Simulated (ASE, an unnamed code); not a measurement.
# 1/2<110> screw dislocation dipole in ZrC (520 atoms): cost and accuracy of settings

Aim: see how far forces, energy and pressure of 1/2<110> screw dislocation dipole in ZrC (520 atoms) move when the settings change, and what each change costs. A setting counts as converged where the r.m.s. difference of forces stays under 1 % of the r.m.s. force.

Method: Kohn-Sham DFT, PBE, PAW (set soft_2), plane waves, in the unnamed code.

## (1) The starting structure

The cell holds 520 atoms: 260 Zr and 260 C. Its edges and angles: a = 61.074 Å, b = 33.261 Å, c = 3.322 Å, α = 92.9°, β = 90.0°, γ = 90.0°. It derives from ZrC (rock-salt). Rock-salt ZrC (a = 4.698 Å), x, y, z along [001], [110], [1-10], 13 x 10 x 1 period; two opposite 1/2<110> screw dislocations along z, half a cell apart on one glide plane, laid by the isotropic elastic field summed over images, cell tilted by half the Burgers vector; not relaxed, displaced by a Gaussian of 0.02 Å.

Limits known from the start: The cell is under 6 Å thick along one periodic direction, so every atom has periodic images of itself close by, which move with it. The host structure and its lattice constant were typed by rule, without a check against the phase diagram.

## (2) Plane-wave single point

The first run fixes the reference, at a cutoff of 420 eV.

File input.yaml:

```yaml
crystal:
  lattice:
    - [61.074, 0.0, 0.0]
    - [0.0, 33.21988, -1.661]
    - [0.0, 0.0, 3.32199]
  atoms:
    - { symbol: Zr, position: [0.96207, 0.04963, 0.69563] }
    - { symbol: C, position: [0.96119, 0.10052, 0.19113] }
    - { symbol: Zr, position: [0.96211, 0.14954, 0.71215] }
    - { symbol: C, position: [0.96146, 0.20088, 0.20377] }
    - { symbol: Zr, position: [0.96143, 0.24977, 0.72682] }
    - { symbol: C, position: [0.96118, 0.2999, 0.21783] }
    - { symbol: Zr, position: [0.96155, 0.35035, 0.71812] }
    - { symbol: C, position: [0.96191, 0.40054, 0.22735] }
    - { symbol: Zr, position: [0.96183, 0.44959, 0.72059] }
    - { symbol: C, position: [0.96123, 0.49984, 0.22027] }
    - { symbol: Zr, position: [0.96131, 0.54976, 0.70707] }
    - { symbol: C, position: [0.96126, 0.5996, 0.20442] }
    - { symbol: Zr, position: [0.96117, 0.65014, 0.70812] }
    - { symbol: C, position: [0.96178, 0.69988, 0.18683] }
    - { symbol: Zr, position: [0.96129, 0.75102, 0.68867] }
    - { symbol: C, position: [0.96133, 0.80011, 0.19805] }
    - { symbol: Zr, position: [0.96158, 0.85037, 0.68682] }
    - { symbol: C, position: [0.96142, 0.89931, 0.18378] }
    - { symbol: Zr, position: [0.96147, 0.95035, 0.69452] }
    - { symbol: C, position: [0.96184, 0.00017, 0.19913] }
    - { symbol: Zr, position: [0.92283, 0.00075, 0.19433] }
    - { symbol: C, position: [0.92298, 0.05029, 0.69725] }
    - { symbol: Zr, position: [0.92345, 0.10092, 0.21836] }
    - { symbol: C, position: [0.92262, 0.14913, 0.70847] }
    - { symbol: Zr, position: [0.92313, 0.20053, 0.2208] }
    - { symbol: C, position: [0.92241, 0.24982, 0.72922] }
    - { symbol: Zr, position: [0.92315, 0.30046, 0.22739] }
    - { symbol: C, position: [0.92301, 0.35011, 0.73319] }
    - { symbol: Zr, position: [0.92314, 0.40007, 0.22641] }
    - { symbol: C, position: [0.9232, 0.45007, 0.73428] }
    - { symbol: Zr, position: [0.92347, 0.50011, 0.21958] }
    - { symbol: C, position: [0.92287, 0.55025, 0.71448] }
    [... 482 atom lines left out ...]
    - { symbol: Zr, position: [0.00012, 0.69948, 0.19053] }
    - { symbol: C, position: [0.99966, 0.75001, 0.69318] }
    - { symbol: Zr, position: [3.0e-05, 0.79928, 0.17804] }
    - { symbol: C, position: [0.99975, 0.84953, 0.69151] }
    - { symbol: Zr, position: [0.9999, 0.89989, 0.18718] }
    - { symbol: C, position: [0.00036, 0.95099, 0.69392] }
kpoints:
  mp_grid: { grid: [1, 1, 5] }
hamiltonian:
  xc: pbe
scf:
  occupations: { method: fermi_dirac, width: 0.025 }
output:
  forces: true
  stress: true
  populations: intrinsic
  dos:
    method: { smearing: { sigma: 0.08 } }
    de: 0.1
    projected: { site_lists: { C: [C], Zr: [Zr] } }
  eigenvalues: true
  write_density: true
  write_potential: true
  volumetric_format: npy
```

On the command line:

```bash
$ dft run input.yaml --threads 32 --pin off --max-ram 143360MiB --backend cuda --events-out ev --progress --plain --runs-dir out
```

Numbers of over 12 decimals in the logs are rounded to 6 here.

Output:

```text
Engine: dft, aarch64-unknown-linux-gnu
Pseudopotentials: kind: paw
Pseudopotential: Zr, paw, valence charge 12, recommended cutoff 420 eV (normal), Zr.paw
Pseudopotential: C, paw, valence charge 4, recommended cutoff 420 eV (normal), C.paw
Functional definition: PBE
  parameter kappa = 0.804
  parameter beta = 0.066725
  exchange = pbe_x(kappa = kappa, mu = beta*pi^2/3)
  correlation = pbe_c(beta = beta)
GPU FFT provider: cuFFT
GPU libraries: cuBLAS 13.8.1, cuFFT 12.4.0, cuSOLVER 12.3.2
GPU matrix products: emulated (plane waves: as basis.precision tells), large ones in fixed point in workspaces of 1.00 GiB
Crystal: 520 atoms, lattice volume = 6739.889 Å³
Basis set: ecut = 420 eV, 132331 PW (Γ), exchange–correlation on 864×450×48 points (8 copies of the dense FFT grid, shifted against one another)
Bands: 2600, of which v1, the nominal top of the filled ones, is band 2080 counted from 1 (2079 counted from 0)
Symmetry: 1 space group operations
Space group: P1 (ITA 1), of the structure as read, at distance tolerance 1.9e-4 Å
k-points: 3 of 5 (time reversal used)
Non-local potential: Zr, projectors of the file, l = 0: 3, l = 1: 2, l = 2: 2, l = 3: 2
Non-local potential: C, projectors of the file, l = 0: 2, l = 1: 2, l = 2: 1
PAW form: soft (Blöchl's): semilocal exchange-correlation on the pseudo side does not see the compensation charge
PAW one-centre angular grid: Zr, 590 points (default); XC on 64 Gauss nodes
PAW one-centre angular grid: C, 110 points (default); XC on 64 Gauss nodes
Initial density: superposition of atomic densities (neutral atoms: chi_scale 0, normalization atom), corrected by the library's trained network
Initial wavefunctions: pseudopotential atomic-orbital guess
GPU buffer pool allocated for 2332800 grid points (all kernels)
GPU transforms: local potential and band sums: pruned to the plane-wave sphere, on 432×225×24
Functional: x = pbe(κ = 0.804, μ = 0.219515), c = pbe(β = 0.066725)
SCF iter   1: F=—  HF=-1153458.480273 eV  |F-HF|=—  |Δ(HF+E_count)|=         —  Δρ=2.52e-3  dr2=6.75e0  ethr=1.77e-3  ⟨swp⟩=4.0  Hψ=25225  notcnv=0  defer=844
preconditioner: auto → Kerker (q_TF=auto, 2.517 Å⁻¹)  [metal: Δε(μ)=0.012 eV  Ē_g=16.553 eV  σ=0.025 eV  W_gap=0.11  n_scr=1918 (ndim 8)  ℏωp=27.3 eV  f_vac=0.000  D(μ)=75.38/eV (n_scr^D=328)]
SCF iter   2: F=—  HF=-1153458.218759 eV  |F-HF|=—  |Δ(HF+E_count)|=   2.62e-1  Δρ=1.26e-3  dr2=2.56e0  ethr=1.62e-4  ⟨swp⟩=1.0  Hψ=8970  notcnv=0  defer=1331
SCF iter   3: F=—  HF=-1153458.179233 eV  |F-HF|=—  |Δ(HF+E_count)|=   3.95e-2  Δρ=5.61e-4  dr2=9.03e-1  ethr=6.16e-5  ⟨swp⟩=1.3  Hψ=6451  notcnv=0  defer=1337
SCF iter   4: F=—  HF=-1153458.165573 eV  |F-HF|=—  |Δ(HF+E_count)|=   1.37e-2  Δρ=3.28e-4  dr2=1.17e-1  ethr=2.17e-5  ⟨swp⟩=1.3  Hψ=6433  notcnv=0  defer=1337
SCF iter   5: F=—  HF=-1153458.164688 eV  |F-HF|=—  |Δ(HF+E_count)|=   8.85e-4  Δρ=2.04e-4  dr2=3.15e-2  ethr=2.81e-6  ⟨swp⟩=2.0  Hψ=8641  notcnv=0  defer=1337
SCF iter   6: F=—  HF=-1153458.159482 eV  |F-HF|=—  |Δ(HF+E_count)|=   5.21e-3  Δρ=6.50e-5  dr2=2.46e-3  ethr=7.57e-7  ⟨swp⟩=1.7  Hψ=6595  notcnv=0  defer=1337
SCF iter   7: F=—  HF=-1153458.159403 eV  |F-HF|=—  |Δ(HF+E_count)|=   7.91e-5  Δρ=2.66e-5  dr2=9.52e-4  ethr=5.92e-8  ⟨swp⟩=2.0  Hψ=8858  notcnv=0  defer=1337
SCF iter   8: F=—  HF=-1153458.159361 eV  |F-HF|=—  |Δ(HF+E_count)|=   4.15e-5  Δρ=1.06e-5  dr2=1.08e-4  ethr=2.29e-8  ⟨swp⟩=2.0  Hψ=7456  notcnv=0  defer=1337
SCF iter   9: F=—  HF=-1153458.169895 eV  |F-HF|=—  |Δ(HF+E_count)|=   1.05e-2  Δρ=6.89e-6  dr2=3.02e-5  ethr=2.60e-9  ⟨swp⟩=1.7  Hψ=7966  notcnv=0  defer=1385
SCF iter  10: F=—  HF=-1153458.169882 eV  |F-HF|=—  |Δ(HF+E_count)|=   1.28e-5  Δρ=3.23e-6  dr2=4.01e-6  ethr=7.26e-10  ⟨swp⟩=2.0  Hψ=11867  notcnv=0  defer=1385
SCF iter  11: F=—  HF=-1153458.169882 eV  |F-HF|=—  |Δ(HF+E_count)|=   3.28e-8  Δρ=9.66e-7  dr2=1.16e-6  ethr=9.64e-11  ⟨swp⟩=2.0  Hψ=7216  notcnv=0  defer=1385
SCF iter  12: F=—  HF=-1153458.169882 eV  |F-HF|=—  |Δ(HF+E_count)|=   2.07e-8  Δρ=6.75e-7  dr2=3.23e-7  ethr=2.79e-11  ⟨swp⟩=2.0  Hψ=8649  notcnv=0  defer=1385
SCF iter  13: F=—  HF=-1153458.169882 eV  |F-HF|=—  |Δ(HF+E_count)|=   1.72e-8  Δρ=2.88e-7  dr2=1.32e-7  ethr=2.40e-12  ⟨swp⟩=13.7  Hψ=47176  notcnv=0
SCF iter  14: F=-1153458.169882 eV  HF=-1153458.169882 eV  |F-HF|=1.47e-8  |Δ(HF+E_count)|=  4.66e-10  Δρ=1.28e-7  dr2=1.60e-8  ethr=2.40e-12  ⟨swp⟩=6.0  Hψ=34705  notcnv=0
SCF 1 converged in 14 iterations: F = -1153458.169882 eV  dr2 = 1.60e-8
  greatest PAW one-centre occupation: 0.996 electrons in one spin orbital (limit 2), on the Zr atom at site 370 (counted from 0), in its partial waves of l = 0
SCF converged after 14 iterations
Free energy (F): -1153458.169882 eV
Harris-Foulkes:  -1153458.169882 eV  (|F-HF|=1.47e-8)
Internal energy: -1153458.017901 eV  (E = F + TS)
E sigma→0 (E₀):  -1153458.093891 eV
Entropy (-TS):   -0.151982 eV (-0.292 meV/atom)
Fermi energy:    14.907610 eV
--- Per-component energies (eV) ---
  E_band       = -12541.274764
  E_kinetic    = 110000.039705
  E_local      = -155130.903399  (includes V_loc(G=0)·N_el)
  E_nonlocal   = 27174.637790
  E_hartree    = 46703.294676
  E_xc         = -55005.627892
  E_vxc        = -65765.664391  (∫ρ·V_xc dr)
  E_paw        = -793535.270879  (= ΣΔE_a)
  E_vpaw       = -22225.982927  (= ΣTr[D̂ρ^β])
  E_aug_tail   = 0.008282  (compensation charges beyond the density's cutoff)
  E_ewald      = -333664.196182
  E_smearing   = -0.151982  (= −TS)
  E_closure    = 0.000000  (closes the sum)
  Σ components = -1153458.169882   (vs F -1153458.169882, Δ=0.00e0)
--- Forces (eV/Å), atoms counted from 1 ---
[... 520 lines of forces left out ...]
  max |Σ_I F_I| component: 6.69e-6 eV/Å
--- Stress (GPa, compression-positive) ---
        2.078443       0.010538      -0.004277
        0.010538       3.976314      -0.008737
       -0.004277      -0.008737       3.453686
  P = ⅓ Tr σ = 3.1695 GPa (31.695 kbar)
--- Band table (eV) ---
[... left out ...]
--- intrinsic populations: 520 sites ---
  site symbol       q [e]
[... 520 lines, one an atom, left out ...]
  spilling = 0.000000 (of n_electrons = 4160.000000)
```

Run time: 64 s. Hardware: 1 × NVIDIA GB200 with 32 threads of Arm Neoverse V2, shared host; peak memory 18 GiB.

The column dr2 measures how far the density is from self-consistency, as an energy; F and HF (Harris–Foulkes) agree once it is small.

That memory is the host's. Forces of this run were stored rounded, and per-atom blocks of the log weren't kept.

The program notes that it cut back its plan to fit the GPU's memory and it cut back its work space to fit the memory limit.

Numbers from this run:

- free energy: -1153458.1699 eV
- free energy per atom: -2218.1888 eV/atom
- SCF cycles: 14
- pressure: 3.169 GPa
- r.m.s. force component: 0.43 eV/Å
- longest force: 4.862 eV/Å
- Fermi energy: 14.91 eV
- levels partly filled by over 2 per cent: 28

The r.m.s. force component of 0.43 eV/Å and the pressure of 3.2 GPa set the scale for the differences below.

## (3) Γ point alone

Γ alone is the cheapest sampling; it is sound only if the cell is large enough.

input.yaml, the sections that differ from step 2:

```yaml
kpoints:
  mp_grid: { grid: [1, 1, 1] }
output:
  forces: true
  stress: true
  populations: true
  dos:
    method: { smearing: { sigma: 0.08 } }
    de: 0.1
    projected: { site_lists: { C: [C], Zr: [Zr] } }
  eigenvalues: true
# crystal, hamiltonian, scf: as in step 2
```

Output:

```text
[...]
device memory: the entry about to start is reckoned to put 41.8 GiB on a device that reports 182.5 GiB free
GPU FFT provider: cuFFT
GPU libraries: cuBLAS 13.8.1, cuFFT 12.4.0, cuSOLVER 12.3.2
[...]
Crystal: 520 atoms, lattice volume = 6739.889 Å³
Basis set: ecut = 420 eV, 132331 PW (Γ), exchange–correlation on 864×450×48 points (8 copies of the dense FFT grid, shifted against one another)
Bands: 2600, of which v1, the nominal top of the filled ones, is band 2080 counted from 1 (2079 counted from 0)
Symmetry: 1 space group operations
[...]
k-points: 1
[...]
GPU buffer pool allocated for 2332800 grid points (all kernels)
[...]
SCF iter   1: F=—  HF=-1153151.431207 eV  |F-HF|=—  |Δ(HF+E_count)|=         —  Δρ=3.30e-2  dr2=9.28e1  ethr=1.77e-3
[...]
SCF iter  10: F=-1153144.223093 eV  HF=-1153144.223093 eV  |F-HF|=2.61e-8  |Δ(HF+E_count)|=   1.67e-7  Δρ=3.36e-7  dr2=2.99e-8  ethr=2.40e-12
SCF 1 converged in 10 iterations: F = -1153144.223093 eV  dr2 = 2.99e-8
[...]
SCF converged after 10 iterations
Free energy (F): -1153144.223093 eV
[...]
Internal energy: -1153143.774795 eV  (E = F + TS)
E sigma→0 (E₀):  -1153143.998944 eV
Entropy (-TS):   -0.448299 eV (-0.862 meV/atom)
Fermi energy:    15.129121 eV
[...]
--- Forces (eV/Å), atoms counted from 1 ---
[... 520 lines of forces left out ...]
  max |Σ_I F_I| component: 3.68e-6 eV/Å
--- Stress (GPa, compression-positive) ---
        7.735709       0.007895      -0.007361
        0.007895     -29.211325       0.010352
       -0.007361       0.010352      45.141636
  P = ⅓ Tr σ = 7.8887 GPa (78.887 kbar)
--- Band table (eV) ---
[... left out ...]
--- Löwdin populations: 520 sites ---
  site symbol       q [e]
[... 520 lines, one an atom, left out ...]
  spilling = 0.002793 (of n_electrons = 4160.000000)
```

It took 11 s on 1 × NVIDIA GB200 with 32 threads; peak memory 5.4 GiB; 42 s of CPU time.

That memory is the host's; the program planned up to 41.8 GiB on the GPU.

Forces differ from the reference by 386 meV/Å r.m.s., 90 % of their size, far over a tolerance of 1 %; the energy by +604 meV/atom and the pressure by +4.7 GPa. The setting is coarser than the default on purpose.

## (4) Support functions low

The cell is solved in localised support functions. The level low gives here a grid of 270×150×18 points and a radius of 3.64 Å.

This step: Kohn-Sham DFT, PBE, PAW (set soft_2), localised support functions (low) (unnamed code).

input.yaml, the sections that differ from step 3:

```yaml
kpoints:
  mp_grid: { grid: [1, 1, 5] }
scf:
  occupations: { method: fermi_dirac, width: 0.025 }
  eigensolver: { kind: { support_functions: { accuracy: low } } }
  max_iter: 150
output:
  forces: true
  stress: true
  eigenvalues: true
# crystal, hamiltonian: as in step 3
```

Output:

```text
Warning: scf.eigensolver.kind.support_functions: disabling space-group detection — the functions' gradient is summed over unrotated k-points, so no spatial operation reduces the k-mesh or symmetrises the density; time reversal is kept, so that k and −k are solved as one point where they differ and the mesh holds both, and exact exchange and, on two spinor components, a DFT+U term hold to it where the run has them: [...]
settings of this run that can trade accuracy for cost: scf.eigensolver.kind.support_functions; scf.eigensolver.kind.support_functions.accuracy: low [...]
[...]
GPU FFT provider: cuFFT
GPU libraries: cuBLAS 13.8.1, cuFFT 12.4.0, cuSOLVER 12.3.2
[...]
Crystal: 520 atoms, lattice volume = 6739.889 Å³
Basis set: ecut = 420 eV, 132331 PW (Γ), exchange–correlation on 864×450×48 points (8 copies of the dense FFT grid, shifted against one another)
Bands: 2496, of which v1, the nominal top of the filled ones, is band 2080 counted from 1 (2079 counted from 0)
Symmetry: 1 space group operations
k-points: 3 of 5 (time reversal used)
[...]
GPU buffer pool allocated for 2332800 grid points (all kernels)
Eigensolver: Support functions (low, 270×150×18 points, laid for a spacing of at most 0.228497 Å, radius 3.641227 Å, 2 species' potentials softened for the grid, 2 wholly corrected for its errors in the mean over positions, 2 with the egg-box correction, energy correction by stochastic trace)
[...]
SCF iter   1: F=—  HF=-1153452.273644 eV  |F-HF|=—  |Δ(HF+E_count)|=         —  Δρ=9.50e-2  dr2=8.72e2  ethr=1.00e-1
[...]
SCF iter  10: F=—  HF=-1153458.782861 eV  |F-HF|=—  |Δ(HF+E_count)|=   2.36e-2  Δρ=2.16e-5  dr2=6.03e-5  ethr=1.64e-8
SCF iter  11: F=-1153458.800847 eV  HF=-1153458.800853 eV  |F-HF|=6.92e-6  |Δ(HF+E_count)|=   1.80e-2  Δρ=3.81e-6  dr2=7.77e-6  ethr=1.45e-9
SCF 1 converged in 11 iterations: F = -1153459.017414 eV  dr2 = 7.77e-6
[...]
SCF converged after 11 iterations
Stability not checked: this state was not tested for a lower state beside it, because the mixer in use, unlike msr1, does not test its closes by its own steps (another_mixer; see scf.mixing.algorithm and scf.lower_state_search)
Free energy (F): -1153459.017414 eV
[...]
Internal energy: -1153458.865628 eV  (E = F + TS)
E sigma→0 (E₀):  -1153458.941521 eV
Entropy (-TS):   -0.151786 eV (-0.292 meV/atom)
Fermi energy:    14.907541 eV
[...]
Σ components = -1153459.017414   (vs F -1153459.017414, Δ=0.00e0)
--- Forces (eV/Å), atoms counted from 1 ---
[... 520 lines of forces left out ...]
  max |Σ_I F_I| component: 1.94e-2 eV/Å
--- Stress (GPa, compression-positive) ---
        2.081857       0.010626      -0.004178
        0.010626       3.981933      -0.009166
       -0.004178      -0.009165       3.459058
  P = ⅓ Tr σ = 3.1743 GPa (31.743 kbar)
--- Band table (eV) ---
[... left out ...]
```

Run time: 40 s. Hardware: 1 × NVIDIA GB200 with 32 threads; peak memory 2.9 GiB.

That memory is the host's; the program planned up to 25.6 GiB on the GPU.

The program notes that the band table was not solved further than the SCF left it and it switched symmetry off.

Keys that differ from the reference: support_functions.accuracy = "low" and scf.max_iter = 150.

Forces differ from the reference by 0.60 meV/Å r.m.s., 0.14 % of their size, well within a tolerance of 1 %; the energy by -1.6 meV/atom.

## (5) Cutoff 200 eV

The basis is cut, and this run measures the price in accuracy. It goes from 420 to 200 eV.

This step: Kohn-Sham DFT, PBE, PAW (set soft_2), plane waves (unnamed code).

input.yaml, the sections that differ from step 4:

```yaml
scf:
  occupations: { method: fermi_dirac, width: 0.025 }
output:
  forces: true
  stress: true
  populations: intrinsic
  dos:
    method: { smearing: { sigma: 0.15 } }
    de: 0.1
    projected: { site_lists: { C: [C], Zr: [Zr] } }
  eigenvalues: true
basis:
  ecutwfc: "200 eV"
# crystal, kpoints, hamiltonian: as in step 4
```

Output:

```text
Warning: basis.ecutwfc = 200 eV is below the records' recommended 420 eV, and the density's cutoff is lower with it unless basis.ecutrho_ratio is high enough to keep the records' density cutoff: compare with a run at a higher cutoff
[...]
GPU FFT provider: cuFFT
GPU libraries: cuBLAS 13.8.1, cuFFT 12.4.0, cuSOLVER 12.3.2
[...]
Crystal: 520 atoms, lattice volume = 6739.889 Å³
Basis set: ecut = 200 eV, 43159 PW (Γ), exchange–correlation on 576×320×32 points (8 copies of the dense FFT grid, shifted against one another)
Bands: 2600, of which v1, the nominal top of the filled ones, is band 2080 counted from 1 (2079 counted from 0)
Symmetry: 1 space group operations
[...]
k-points: 3 of 5 (time reversal used)
[...]
GPU buffer pool allocated for 737280 grid points (all kernels)
[...]
SCF iter   1: F=—  HF=-1152781.677610 eV  |F-HF|=—  |Δ(HF+E_count)|=         —  Δρ=4.71e-2  dr2=7.99e1  ethr=1.77e-3
[...]
SCF iter  14: F=-1152763.338210 eV  HF=-1152763.338210 eV  |F-HF|=6.98e-9  |Δ(HF+E_count)|=   1.14e-8  Δρ=2.12e-7  dr2=8.85e-9  ethr=2.40e-12
SCF 1 converged in 14 iterations: F = -1152763.338210 eV  dr2 = 8.85e-9
[...]
SCF converged after 14 iterations
Free energy (F): -1152763.338210 eV
[...]
Internal energy: -1152763.184129 eV  (E = F + TS)
E sigma→0 (E₀):  -1152763.261169 eV
Entropy (-TS):   -0.154081 eV (-0.296 meV/atom)
Fermi energy:    15.081088 eV
[...]
--- Forces (eV/Å), atoms counted from 1 ---
[... 520 lines of forces left out ...]
  max |Σ_I F_I| component: 2.08e-4 eV/Å
--- Stress (GPa, compression-positive) ---
       -4.049629       0.007996      -0.002914
        0.007996      -1.405034      -0.012671
       -0.002914      -0.012671      -2.157318
  P = ⅓ Tr σ = -2.5373 GPa (-25.373 kbar)
--- Band table (eV) ---
[... left out ...]
--- intrinsic populations: 520 sites ---
  site symbol       q [e]
[... 520 lines, one an atom, left out ...]
  spilling = 0.000000 (of n_electrons = 4160.000000)
```

Run time: 23 s. Hardware: 1 × NVIDIA GB200 with 32 threads; peak memory 11 GiB.

That memory is the host's; the program planned up to 120 GiB on the GPU.

The program notes that the cutoff lies under the one recommended for these potentials.

Forces differ from the reference by 74 meV/Å r.m.s., 17 % of their size, far over a tolerance of 1 %; the energy by +1336 meV/atom and the pressure by -5.7 GPa. The setting is coarser than the default on purpose.

(Part 1 of 2 ends here.)

[Logs are printed without paths, hosts, clocks, repeated set-up lines and the standing remarks that a program may print on its own settings, such as how far it seeks lower states.]

[Hosts, paths, dates, database ids (printed as entryN), source tags and the programs' standing remarks are cut or masked in the printed files.]
